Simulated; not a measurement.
# Simulated STM of Hf(0001)-c(4x2)-Mn surface alloy, part 2 of 3

Wanted: filled- and empty-state images of Hf(0001)-c(4x2)-Mn surface alloy.

Plane-wave DFT, PBE, built-in PAW (the session's first sound run).

So far, work function, upper face (eV): step 2 (relaxing the slab) 4.10.

### Step 3. Images and spectra

This step: plane-wave DFT, PBE, built-in PAW; Tersoff-Hamann images.

In the Tersoff-Hamann model the current follows the density of the states between the Fermi level and the bias, at the tip's place. That density is a faint tail, so the mesh is dense, empty bands are added and converged tightly, and narrow windows give the spectrum.

input.yaml

```yaml
crystal:
  lattice:
    - [6.4, 0.0, 0.0]
    - [0.0, 5.5425625842, 0.0]
    - [0.0, 0.0, 24.8936]
  atoms:
    - { symbol: Hf, position: [0.0, 0.33333333, 0.3414532249] }
    - { symbol: Hf, position: [0.25, 0.83333333, 0.3414532249] }
    - { symbol: Hf, position: [0.5, 0.33333333, 0.3414532249] }
    - { symbol: Hf, position: [0.75, 0.83333333, 0.3414532249] }
    - { symbol: Hf, position: [0.0, 0.0, 0.4431339782] }
    - { symbol: Hf, position: [0.25, 0.5, 0.4431339782] }
    - { symbol: Hf, position: [0.5, 0.0, 0.4431339782] }
    - { symbol: Hf, position: [0.75, 0.5, 0.4431339782] }
    - { symbol: Hf, position: [-0.0031241291, 0.3335695307, 0.5488344469] }
    - { symbol: Hf, position: [0.25, 0.8357406974, 0.5473974046] }
    - { symbol: Hf, position: [0.5031241291, 0.3335695307, 0.5488344469] }
    - { symbol: Hf, position: [0.75, 0.8281122338, 0.5488593246] }
    - { symbol: Hf, position: [0.0030956189, -0.0036043934, 0.643773668] }
    - { symbol: Hf, position: [0.25, 0.504277095, 0.6427304846] }
    - { symbol: Hf, position: [0.4969043811, -0.0036043934, 0.643773668] }
    - { symbol: Mn, position: [0.75, 0.4961487864, 0.6394785479], spin: 3.5 }
magnetization:
  spin_polarized: true
kpoints:
  mp_grid: { grid: [10, 12, 1] }
hamiltonian:
  xc: pbe
scf:
  occupations: { method: fermi_dirac, width: 0.05 }
  convergence: { dr2_threshold: 1.0e-09 }
  n_extra_bands: 31
efield:
  axis: 3
  dipole_correction: true
  ramp_position: 0.97
  ramp_width: 0.06
output:
  band_densities:
    - { e_range: [-0.3, 0] }
    - { e_range: [-1.0, 0] }
    - { e_range: [-2.0, 0] }
    - { e_range: [0, 0.3] }
    - { e_range: [0, 1.0] }
    - { e_range: [0, 2.0] }
    - { e_range: [-2.0, -1.8] }
    - { e_range: [-1.8, -1.6] }
    - { e_range: [-1.6, -1.4] }
    - { e_range: [-1.4, -1.2] }
    - { e_range: [-1.2, -1.0] }
    - { e_range: [-1.0, -0.8] }
    - { e_range: [-0.8, -0.6] }
    - { e_range: [-0.6, -0.4] }
    - { e_range: [-0.4, -0.2] }
    - { e_range: [-0.2, 0.0] }
    - { e_range: [0.0, 0.2] }
    - { e_range: [0.2, 0.4] }
    - { e_range: [0.4, 0.6] }
    - { e_range: [0.6, 0.8] }
    - { e_range: [0.8, 1.0] }
    - { e_range: [1.0, 1.2] }
    - { e_range: [1.2, 1.4] }
    - { e_range: [1.4, 1.6] }
    - { e_range: [1.6, 1.8] }
    - { e_range: [1.8, 2.0] }
  band_residual_tolerance: 0.0001
  dos: { projected: true, e_range: [-5, 4] }
  write_potential: true
  write_density: true
  volumetric_format: npy
```

Launch:

```
dft run input.yaml --threads 4 --pin off --max-ram 12288MiB --backend cpu --events-out ev --progress --plain --runs-dir out
```

Numbers of over 12 decimals in the logs are rounded to 6 here.

Log:

```text
Warning: the band count 234 (scf.n_extra_bands) hosts the net moment |M| = 3.5000 μB (N_el = 405) but caps the reachable moment at 2·n_bands − N_el = 63.0000 μB, below the 246 bands that the automatic rule leaves for it — a moment growing past the seed, or the majority channel's smearing tail, pins there with fewer empty majority states than that count leaves; raise or omit scf.n_extra_bands unless the cap is intended
[...]
Crystal: 16 atoms, lattice volume = 883.036 Å³
Basis set: ecut = 420 eV, 17301 PW (Γ)
Bands: 234, of which v1, the nominal top of the filled ones, is band 203 counted from 1 (202 counted from 0)
Symmetry: 2 space group operations
k-points: 42 of 120 (time reversal used)
[...]
Starting moments: Σ|m| = 3.5 μB on 1 of 16 sites
[...]
SCF iter   1: F=—  HF=-239719.611603 eV  |F-HF|=—  |Δ(HF+E_count)|=         —  Δρ=1.81e-2 (↑1.81e-2 ↓1.79e-2)  dr2=1.45e2  dr2_m=5.15e-1  M=4.286 μB ∫|m|=4.576 μB  β_m=1.00  ethr=3.10e-3  p=-0.000 e·Å  D=-3.50e-9 V/Å  ΔV_dip=0.00 eV  dr2_dipole=2.20e0  V_vac-E_F(+/−)=6.51/6.51 eV  ⟨swp⟩=10.3  Hψ=63889  notcnv=0  defer=94
[...]
SCF iter  26: F=-239710.933075 eV  HF=-239710.933075 eV  |F-HF|=6.69e-10  |Δ(HF+E_count)|=   2.21e-9  Δρ=1.30e-7 (↑1.09e-7 ↓1.30e-7)  dr2=2.97e-10  dr2_m=1.10e-10  M=3.720 μB ∫|m|=5.080 μB  ethr=1.00e-12  p=0.060 e·Å  D=1.24e-2 V/Å  ΔV_dip=-0.31 eV  dr2_dipole=1.72e-10  V_vac-E_F(+/−)=4.10/4.41 eV  ⟨swp⟩=28.9  Hψ=86560  notcnv=0
SCF 1 converged in 26 iterations: F = -239710.933075 eV  dr2 = 2.97e-10
[...]
WARN: The input density's exchange-correlation potential varies sharply where the density is thin. Do not read a vacuum level from v_tot or v_xc, or from such a field of the output density. On a cell that repeats whose density bears no net charge and no dipole along the vacuum's axis use v_es (v_loc + v_h of the components); under efield.dipole_correction with no amplitude use v_es + v_field, which holds any external [...]
NSCF: frozen V_eff on 42 k-points
efield: sawtooth ramp at fractional position 0.9700 (kept from the solve that this one continues, or follows in the run), width 0.0600; the density the first Hamiltonian is built on has a dipole p = 0.060 e·Å; the dipole correction subtracts the counter field D = 1.24e-2 V/Å, which shifts the + side's vacuum level by -0.31 eV against the − side's; the planar-averaged density in the ramp window peaks in size at 3.9e-7 e/Å³
SCF converged after 26 iterations
the last check of whether an eigenvalue changes by more than its tolerance under the output density was not made (no_room)
Magnetization: 3.7201 μB (204.3601 up, 200.6399 down)
Absolute magnetization: 5.0889 μB (∫|ρ↑−ρ↓|, with the PAW one-centre terms)
[...]
Per-site moments (μB) at R_I (Å): [(0.025516, 1.292666), (0.010164, 1.292666), (0.025516, 1.292666), (0.029446, 1.292666), (0.00560194, 1.292666), (0.00149234, 1.292666), (0.00560194, 1.292666), (0.014508, 1.292666), (-0.041417, 1.195539), (0.039031, 1.237991), (-0.041417, 1.195539), (-0.016336, 1.200803), (-0.056678, 1.240645), (-0.030584, 1.236336), (-0.056678, 1.240645), (3.726948, 1.195539)]
Free energy (F): -239710.933075 eV
[...]
Internal energy: -239710.742781 eV  (E = F + TS)
E sigma→0 (E₀):  -239710.837928 eV
Entropy (-TS):   -0.190294 eV (-11.893 meV/atom)
Fermi energy:    5.362117 eV
Dipole field:    D = 0.012358 V/Å  (p = 0.060305 e·Å, saw-weighted, corrected)
Work function:   Φ+ = 4.1035 eV   Φ− = 4.4111 eV
[...]
--- Band table (eV; the first three rows and the last of 84) ---
  k-point 0 ↑: bands = [... 199 lower, 4.8568, 5.1249, 5.1376, 5.2766, 5.4911, 5.5134, 5.5700, 5.6087, ... 27 higher]
  k-point 1 ↑: bands = [... 199 lower, 5.0143, 5.1585, 5.1822, 5.2685, 5.4909, 5.5516, 5.5677, 5.6323, ... 27 higher]
  k-point 2 ↑: bands = [... 199 lower, 5.1956, 5.2419, 5.3089, 5.3165, 5.4743, 5.5522, 5.6730, 5.6752, ... 27 higher]
  k-point 41 ↓: bands = [... 199 lower, 4.9596, 4.9680, 5.0117, 5.0273, 5.1201, 5.2370, 5.7915, 5.7967, ... 27 higher]
--- Band densities, each state counted as filled ---
  window                                       electrons  max residual (eV)  cut levels
  e_range: [-0.3, 0]                 3.308333 + 3.366667             2.2e-6           0
  e_range: [-1, 0]                 10.641667 + 10.641667             2.2e-6           0
  e_range: [-2, 0]                 18.083333 + 17.866667             2.2e-6           0
  e_range: [0, 0.3]                  3.550000 + 3.658333             5.8e-6           0
  e_range: [0, 1]                  11.916667 + 13.100000             1.1e-5           0
  e_range: [0, 2]                  22.483333 + 25.408333             1.1e-5           0
  e_range: [-2, -1.8]                1.116667 + 0.850000             8.8e-7           0
  e_range: [-1.8, -1.6]              0.891667 + 0.708333             1.1e-6           0
  e_range: [-1.6, -1.4]              1.500000 + 1.516667             1.1e-6           0
  e_range: [-1.4, -1.2]              1.808333 + 1.375000             1.1e-6           0
  e_range: [-1.2, -1]                2.125000 + 2.775000             1.3e-6           0
  e_range: [-1, -0.8]                2.841667 + 3.425000             1.7e-6           0
  e_range: [-0.8, -0.6]              1.758333 + 1.583333             1.8e-6           0
  e_range: [-0.6, -0.4]              1.650000 + 1.275000             1.8e-6           0
  e_range: [-0.4, -0.2]              2.141667 + 1.900000             1.8e-6           0
  e_range: [-0.2, 0]                 2.250000 + 2.458333             2.2e-6           0
  e_range: [0, 0.2]                  2.183333 + 2.525000             5.3e-6           0
  e_range: [0.2, 0.4]                2.291667 + 2.325000             5.8e-6           0
  e_range: [0.4, 0.6]                2.483333 + 2.716667             4.7e-5           0
  e_range: [0.6, 0.8]                2.525000 + 2.883333             4.3e-5           0
  e_range: [0.8, 1]                  2.433333 + 2.650000             5.2e-6           0
  e_range: [1, 1.2]                  2.316667 + 3.916667             6.5e-6           0
  e_range: [1.2, 1.4]                2.275000 + 2.225000             9.6e-6           0
  e_range: [1.4, 1.6]                2.083333 + 1.741667             6.5e-6           0
  e_range: [1.6, 1.8]                1.691667 + 2.058333             3.3e-6           0
  e_range: [1.8, 2]                  2.200000 + 2.366667             5.3e-6           0
```

It took 57 min on 4 threads of Arm Neoverse V2, shared host; peak memory 10 GiB; 3.8 h of CPU time.

Numbers from this step:

```yaml
energy_at_zero_smearing: -239710.8379 eV
total_moment: 3.720 μB
work_function_lower_face: 4.411 eV
dipole_along_the_normal: 0.06031 e·Å
decay_constant_at_minus_0p3_v: 1.035 Å⁻¹
decay_constant_at_minus_1_v: 1.079 Å⁻¹
decay_constant_at_minus_2_v: 1.097 Å⁻¹
decay_constant_at_plus_0p3_v: 0.9989 Å⁻¹
decay_constant_at_plus_1_v: 0.9733 Å⁻¹
decay_constant_at_plus_2_v: 0.8904 Å⁻¹
step_between_the_vacuum_levels: -0.3076 eV
```

Tip height over the top atom over a1 and a2. Constant current at the density 8.870e-03 e/Å^3, sample bias +2 V, tip polarisation 0.4 along the up spin.

Ten even steps from '0' (2.14 Å) to '9' (2.62 Å):
```
98888888888999999999999
88889999888889999999998
88899999988888888888888
78899999988777666666677
77889999987765554445566
67889999887654333333445
56788999876543221112234
46788999876532100001124
46789999876532100000124
56789999876532100000124
56889999987542100000134
67899999987653210011245
68899999998754321122346
78999999998765433333467
88999999998876554445677
89999889999887766666778
99988888899988887778889
99988888889999998889999
99888888889999999999999
99888888889999999999999
```
Columns: a1 from 0 to 0.978; rows upwards: a2 from 0 to 0.95.

Tip height over the top atom over a1 and a2. Constant current at the density 3.583e-03 e/Å^3, sample bias -1 V, tip polarisation 0.4 along the up spin.

Ten even steps from '_' (2.35 Å) to '@' (2.71 Å):
```
--==**##%%%%%%%%##**++--::..______________..::
--==**##%%%%%%%%##**++--::..____________....::
--==**####%%%%####**++==::....__________..::--
--++****##########**++==--::..__________..::--
--==++**########****++==--::..__________..::--
--==++******##****++==--::::..__________..::--
--==++++********++++==--::....__________..::::
----==++++++++++++====--::....__________....::
::--====++++++++====--::::..____________....::
::----==++++++++====--::....______________....
::--====++++**++++==--::..________________....
::--==++********++==--::..__________________..
::--++**########**++==::..__________________..
::==++##%%%%%%%%##**==--..________________..::
--==**##%%@@@@%%%%**++--::________________..::
--++**%%@@@@@@@@%%##++--::..______________..::
--++##%%@@@@@@@@%%##++--::..______________..::
--++##%%@@@@@@@@%%##++--::..______________..::
--++**%%@@@@@@@@%%##++--::..______________..::
--==**##%%@@@@%%%%**++--::..______________..::
```
Columns: a1 from 0 to 0.978; rows upwards: a2 from 0 to 0.95.

Tip height over the top atom over a1 and a2. Constant current at the density 1.691e-04 e/Å^3, sample bias -1 V.

Values in Å, 12 rows by 16 columns, each cell a mean:
```
4.00 4.03 4.07 4.09 4.09 4.08 4.05 4.02 3.99 3.96 3.95 3.94 3.94 3.95 3.96 3.98
4.00 4.03 4.06 4.08 4.08 4.07 4.05 4.02 3.99 3.96 3.95 3.94 3.94 3.95 3.96 3.98
4.00 4.03 4.05 4.07 4.07 4.06 4.04 4.01 3.99 3.96 3.94 3.94 3.94 3.94 3.96 3.98
3.99 4.02 4.04 4.05 4.05 4.04 4.03 4.00 3.98 3.96 3.94 3.93 3.93 3.94 3.95 3.98
3.99 4.01 4.02 4.03 4.04 4.03 4.02 4.00 3.97 3.95 3.93 3.92 3.92 3.93 3.95 3.97
3.98 4.00 4.02 4.03 4.03 4.02 4.01 3.99 3.97 3.94 3.93 3.92 3.92 3.93 3.94 3.96
3.98 4.00 4.03 4.04 4.04 4.03 4.02 3.99 3.97 3.94 3.93 3.92 3.92 3.93 3.94 3.96
3.99 4.02 4.04 4.06 4.06 4.05 4.03 4.00 3.98 3.95 3.93 3.93 3.93 3.93 3.95 3.97
4.00 4.03 4.06 4.08 4.08 4.07 4.05 4.01 3.98 3.96 3.94 3.93 3.93 3.94 3.95 3.98
4.01 4.04 4.08 4.10 4.10 4.09 4.06 4.02 3.99 3.96 3.95 3.94 3.94 3.95 3.96 3.98
4.01 4.04 4.08 4.10 4.10 4.09 4.06 4.02 3.99 3.96 3.95 3.95 3.95 3.95 3.96 3.98
4.00 4.04 4.07 4.10 4.10 4.09 4.06 4.02 3.99 3.96 3.95 3.95 3.95 3.95 3.96 3.98
```
Columns: a1 from 0 to 0.978; rows upwards: a2 from 0 to 0.95.

Tip height over the top atom over a1 and a2. Constant current at the density 4.316e-03 e/Å^3, sample bias -2 V, tip polarisation 0.4 along the up spin.

Values in Å, 12 rows by 16 columns, each cell a mean:
```
2.51 2.58 2.63 2.67 2.67 2.65 2.61 2.54 2.47 2.40 2.36 2.34 2.34 2.36 2.40 2.45
2.51 2.56 2.62 2.64 2.65 2.63 2.60 2.54 2.48 2.41 2.38 2.36 2.35 2.37 2.41 2.46
2.50 2.55 2.59 2.62 2.62 2.61 2.58 2.53 2.48 2.43 2.39 2.37 2.37 2.39 2.42 2.46
2.49 2.53 2.56 2.59 2.59 2.58 2.55 2.51 2.47 2.43 2.40 2.39 2.39 2.40 2.43 2.46
2.47 2.50 2.54 2.56 2.56 2.55 2.52 2.49 2.45 2.42 2.41 2.40 2.40 2.41 2.42 2.45
2.45 2.48 2.52 2.54 2.54 2.53 2.50 2.47 2.44 2.42 2.41 2.41 2.41 2.41 2.41 2.43
2.44 2.48 2.53 2.55 2.56 2.54 2.51 2.46 2.43 2.40 2.40 2.40 2.40 2.40 2.40 2.42
2.45 2.50 2.56 2.59 2.60 2.58 2.54 2.48 2.43 2.39 2.38 2.38 2.38 2.38 2.39 2.42
2.47 2.54 2.60 2.64 2.65 2.62 2.58 2.50 2.44 2.39 2.37 2.37 2.37 2.37 2.39 2.43
2.50 2.57 2.64 2.68 2.69 2.66 2.61 2.53 2.46 2.39 2.36 2.35 2.35 2.36 2.39 2.44
2.51 2.58 2.65 2.69 2.70 2.68 2.63 2.54 2.47 2.39 2.36 2.35 2.35 2.36 2.39 2.44
2.51 2.58 2.65 2.69 2.69 2.67 2.63 2.54 2.47 2.39 2.36 2.34 2.34 2.35 2.39 2.45
```
Columns: a1 from 0 to 0.978; rows upwards: a2 from 0 to 0.95.

Density over a1 and a2. Constant height 4 Å over the top atom, sample bias -1 V, tip polarisation 0.4 along the up spin.

Values in units of 1e-4 e/Å³, 12 rows by 16 columns, each cell a mean:
```
1.5 1.6 1.8 1.9 1.9 1.9 1.7 1.6 1.4 1.3 1.3 1.2 1.2 1.2 1.3 1.4
1.5 1.6 1.8 1.8 1.9 1.8 1.7 1.6 1.4 1.3 1.3 1.3 1.3 1.3 1.3 1.4
1.5 1.6 1.7 1.8 1.8 1.8 1.7 1.6 1.5 1.4 1.3 1.3 1.3 1.3 1.4 1.4
1.5 1.6 1.7 1.7 1.7 1.7 1.6 1.6 1.5 1.4 1.4 1.3 1.3 1.3 1.4 1.5
1.5 1.6 1.6 1.7 1.7 1.7 1.6 1.5 1.5 1.4 1.4 1.3 1.3 1.4 1.4 1.5
1.5 1.6 1.6 1.7 1.7 1.7 1.6 1.5 1.5 1.4 1.4 1.4 1.3 1.4 1.4 1.5
1.5 1.6 1.7 1.7 1.7 1.7 1.6 1.6 1.5 1.4 1.4 1.3 1.3 1.4 1.4 1.5
1.5 1.6 1.8 1.8 1.8 1.8 1.7 1.6 1.5 1.4 1.3 1.3 1.3 1.3 1.4 1.5
1.6 1.7 1.8 1.9 2.0 1.9 1.8 1.6 1.5 1.4 1.3 1.3 1.3 1.3 1.4 1.5
1.6 1.7 1.9 2.0 2.0 2.0 1.8 1.6 1.5 1.4 1.3 1.3 1.3 1.3 1.3 1.4
1.5 1.7 1.9 2.0 2.0 2.0 1.8 1.6 1.5 1.3 1.3 1.2 1.2 1.2 1.3 1.4
1.5 1.7 1.8 2.0 2.0 1.9 1.8 1.6 1.4 1.3 1.2 1.2 1.2 1.2 1.3 1.4
```
Columns: a1 from 0 to 0.978; rows upwards: a2 from 0 to 0.95.

The local density of states 4 A over the top atom by energy, zero at the Fermi level; values in e/(Å³ eV):

| energy (eV) | mean over the cell | over Mn (atom 16) | over Hf (atom 13) |
| --- | --- | --- | --- |
| -1.90 | 6.8e-6 | 8.9e-6 | 6.9e-6 |
| -1.70 | 7.4e-6 | 9.6e-6 | 5.1e-6 |
| -1.50 | 7.7e-6 | 9.9e-6 | 7.3e-6 |
| -1.30 | 1.1e-5 | 1.3e-5 | 1.0e-5 |
| -1.10 | 4.6e-5 | 3.6e-5 | 5.3e-5 |
| -0.90 | 7.3e-5 | 6.3e-5 | 7.6e-5 |
| -0.70 | 1.3e-4 | 1.4e-4 | 1.3e-4 |
| -0.50 | 1.2e-4 | 1.0e-4 | 1.2e-4 |
| -0.30 | 2.4e-4 | 1.9e-4 | 2.4e-4 |
| -0.10 | 2.8e-4 | 2.2e-4 | 2.7e-4 |
| 0.10 | 3.2e-4 | 2.5e-4 | 3.4e-4 |
| 0.30 | 3.5e-4 | 2.8e-4 | 3.7e-4 |
| 0.50 | 2.9e-4 | 2.0e-4 | 3.1e-4 |
| 0.70 | 1.6e-4 | 9.6e-5 | 1.7e-4 |
| 0.90 | 1.9e-4 | 1.4e-4 | 2.1e-4 |
| 1.10 | 3.0e-4 | 2.2e-4 | 3.2e-4 |
| 1.30 | 3.3e-4 | 2.3e-4 | 3.6e-4 |
| 1.50 | 4.9e-4 | 2.3e-4 | 5.6e-4 |
| 1.70 | 3.5e-4 | 1.4e-4 | 4.4e-4 |
| 1.90 | 4.6e-4 | 1.9e-4 | 5.1e-4 |

Spin polarisation of the vacuum states at 4 A against energy, zero at the Fermi level:

| energy (eV) | mean over the cell | over Mn (atom 16) | over Hf (atom 13) |
| --- | --- | --- | --- |
| -1.90 | 0.537 | 0.734 | 0.484 |
| -1.70 | 0.556 | 0.670 | 0.369 |
| -1.50 | 0.355 | 0.587 | 0.448 |
| -1.30 | 0.452 | 0.630 | 0.483 |
| -1.10 | 0.0452 | 0.424 | -0.0905 |
| -0.90 | -0.112 | 0.183 | -0.162 |
| -0.70 | 0.303 | 0.450 | 0.231 |
| -0.50 | -0.235 | -0.0903 | -0.304 |
| -0.30 | -0.479 | -0.434 | -0.551 |
| -0.10 | -0.302 | -0.327 | -0.396 |
| 0.10 | -0.219 | -0.159 | -0.197 |
| 0.30 | -0.00226 | 0.00363 | 0.0699 |
| 0.50 | 0.285 | 0.313 | 0.347 |
| 0.70 | 0.411 | 0.418 | 0.450 |
| 0.90 | 0.0282 | 0.0331 | 0.0159 |
| 1.10 | -0.165 | -0.141 | -0.200 |
| 1.30 | -0.273 | -0.314 | -0.343 |
| 1.50 | 0.420 | 0.214 | 0.390 |
| 1.70 | -0.191 | -0.241 | -0.248 |
| 1.90 | 0.138 | -0.468 | 0.187 |

States from 0 to 1 eV. Table of planar mean of the window's density by height over the top atom:

| height over the top atom (Å) | planar mean of the window's density (e/Å³) |
| --- | --- |
| 1.50 | 0.0259 |
| 1.75 | 0.0174 |
| 2.00 | 0.0113 |
| 2.25 | 0.00725 |
| 2.50 | 0.00457 |
| 2.75 | 0.00286 |
| 3.00 | 0.00178 |
| 3.25 | 0.00111 |
| 3.50 | 6.9e-4 |
| 3.75 | 4.2e-4 |
| 4.00 | 2.6e-4 |
| 4.25 | 1.6e-4 |
| 4.50 | 9.8e-5 |
| 4.75 | 6.0e-5 |
| 5.00 | 3.6e-5 |
| 5.25 | 2.2e-5 |
| 5.50 | 1.3e-5 |
| 5.75 | 8.0e-6 |
| 6.00 | 4.8e-6 |
| 6.25 | 2.9e-6 |
| 6.50 | 1.7e-6 |
| 6.75 | 1.1e-6 |
| 7.00 | 6.4e-7 |

Projected DOS per atom over height of the atomic layer and energy from the Fermi level. Layers: Hf4 Hf4 Hf4 Hf3Mn from below.

Ten even steps from '_' (0.14 states/eV) to '@' (2.03 states/eV), each cell a mean:
```
==------
**##++++
==++**++
==++##%%
%%****@@
@@**++%%
%%====##
@@====##
**----++
**##++**
****##**
========
..::::::
::--====
--==--%%
::----**
..----==
..::::::
__....__
________
________
________
```
Columns: height of the atomic layer (Å) from 8.5 to 16.0 (not evenly spaced); rows upwards: energy from the Fermi level (eV) from -4.97 to 2.45.

Site moment by atom:

| atom | site moment (μB) |
| --- | --- |
| Hf1 | 0.03 |
| Hf2 | 0.01 |
| Hf3 | 0.03 |
| Hf4 | 0.03 |
| Hf5 | 0.01 |
| Hf6 | 0.00 |
| Hf7 | 0.01 |
| Hf8 | 0.01 |
| Hf9 | -0.04 |
| Hf10 | 0.04 |
| Hf11 | -0.04 |
| Hf12 | -0.02 |
| Hf13 | -0.06 |
| Hf14 | -0.03 |
| Hf15 | -0.06 |
| Mn16 | 3.73 |

Spin density in the ca plane at fractional y = 0.496, with atoms of Hf and Mn within 0.2 Å of it.

Values in e/Å³, 9 rows by 16 columns, each cell a mean:
```
0.0 0.0 0.0 0.0 0.0 0.0 0.0 0.0 0.0 0.1 0.0 0.0 0.0 0.0 0.0 0.0
0.0 0.0 0.0 0.0 0.0 0.0 0.0 0.0 0.4 1.8 0.1 0.0 0.0 0.0 0.0 0.0
0.0 0.0 0.0 0.0 0.0 0.0 0.0 0.0 0.6 2.7 0.1 0.0 0.0 0.0 0.0 0.0
0.0 0.0 0.0 0.0 0.0 0.0 0.0 0.0 0.1 0.2 0.0 0.0 0.0 0.0 0.0 0.0
0.0 0.0 0.0 0.0 0.0 0.0 0.0 0.0 0.0 0.0 0.0 0.0 0.0 0.0 0.0 0.0
0.0 0.0 0.0 0.0 0.0 0.0 0.0 0.0 0.0 0.0 0.0 0.0 0.0 0.0 0.0 0.0
0.0 0.0 0.0 0.0 0.0 0.0 0.0 0.0 0.0 0.0 0.0 0.0 0.0 0.0 0.0 0.0
0.0 0.0 0.0 0.0 0.0 0.0 0.0 0.0 0.0 0.0 0.0 0.0 0.0 0.0 0.0 0.0
0.0 0.0 0.0 0.0 0.0 0.0 0.0 0.0 0.0 0.0 0.0 0.0 0.0 0.0 0.0 0.0
```
Columns run along c (16.0 Å, from fractional 0.27 to 0.92 of the cell), rows up along a (6.4 Å). Atoms in or near the plane, at fractional coordinates: Hf at (0.44, 0.25), Hf at (0.44, 0.75), Hf at (0.64, 0.25), Mn at (0.64, 0.75).

(Continued in part 3 of 3.)

[Logs are printed without paths, hosts, clocks, repeated set-up lines and the standing remarks that a program may print on its own settings, such as how far it seeks lower states.]

[Hosts, paths, dates, database ids (printed as entryN), source tags and the programs' standing remarks are cut or masked in the printed files.]
